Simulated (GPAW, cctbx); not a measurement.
# By hand: from a DFT structure factor to an extinction distance in RbH

RbH, Fm-3m (no. 225), a = 6.0177 Å, b = 6.0177 Å, c = 6.0177 Å, α = 90.00°, β = 90.00°, γ = 90.00°.

```
atom  mult.    x  y  z
 Rb1      4    0  0  0
  H1      4  1/2  0  0
```

The structure was built from the rock-salt structure type, with a starting volume within about 10 % of a database entry's, and then relaxed; it need not be the stable form.

A DFT run (GPAW, PBE, 550 eV, 7×7×7 k-points, Fermi–Dirac width 0.1 eV) gives the static X-ray structure factor of 111 as 124.115 e for the conventional cell; superposed free atoms give 125.387 e. **Problem.** Find the Fourier component V of the crystal potential and the two-beam extinction distance at 200 kV in both cases.

### 1. Geometry

The cell volume is Ω = 217.92 Å³ and d(111) = 3.4743 Å, so g = 1/d = 0.2878 Å⁻¹.

### 2. The nuclei

Electrons feel nuclei as well as electrons, so the nuclear charges are summed with the same phases.

Phase sums Σ exp(2πi h·x), turned so that the total is real and positive: Rb +4.000, H -4.000. Then F_Z = 37 × (+4.000) + 1 × (-4.000) = 144.00 e. The electron term has the same sign for this reflection.

### 3. Mott–Bethe

Poisson's equation, term by term, gives V = (e/4πε₀)(F_Z − F)/(πΩg²), with e/4πε₀ = 14.3996 V Å.

The prefactor is 14.3996 × 3.4743²/(π × 217.92) = 0.25389 V per electron. Free atoms: (144.00 − 125.387) × 0.25389 = 4.726 V. Crystal: (144.00 − 124.115) × 0.25389 = 5.049 V. F changes by -1.01 % and V by +6.8 %: the same 1.27 e is measured against F_Z − F = 18.6 e in place of F = 125.4 e.

### 4. Extinction distance

In the two-beam case ξ = 1/(λU) with U = 2γm₀eV/h², that is ξ = 150.41 V Å²/(γλV).

At 200 kV, λ = 0.02508 Å and γ = 1.3914. Free atoms: ξ = 912 Å. Crystal: ξ = 854 Å. The thickness fringes go as sin²(πt/ξ), so the two patterns slip by a quarter of a period when t|1/ξ₁ − 1/ξ₀| = 1/4, at t ≈ 334 nm. Thermal motion, absorption and many-beam coupling, left out here, change a real pattern.

### 5. Answer

V(111) is 5.05 V against 4.73 V, and ξ is 854 against 912 Å. Limits: static atoms, two beams.

Wall times of the underlying runs (RbH), all on 1 thread of Intel Xeon at 2.80GHz (Skylake/Cascade Lake), shared host:

| program | run | level | atoms | k-mesh | cutoff | wall time |
| --- | --- | --- | --- | --- | --- | --- |
| GPAW | relaxation | PBE | 2 | 5×5×5 | 670 eV | 25 s |
| GPAW | SCF and density | PBE | 2 | 7×7×7 | 550 eV | 14 s |
| cctbx | structure factors | – | – | – | – | 0.6 s |

Each time is that of one step. Some steps read the files of earlier runs, which need not all be listed here.

[Outputs are excerpts: Python notices, other lines and further rows are left out; steps that failed or that the build refused (PBEsol, TPSS) are not shown.]

[Logs are printed without paths, hosts, clocks, repeated set-up lines and the standing remarks that a program may print on its own settings, such as how far it seeks lower states.]
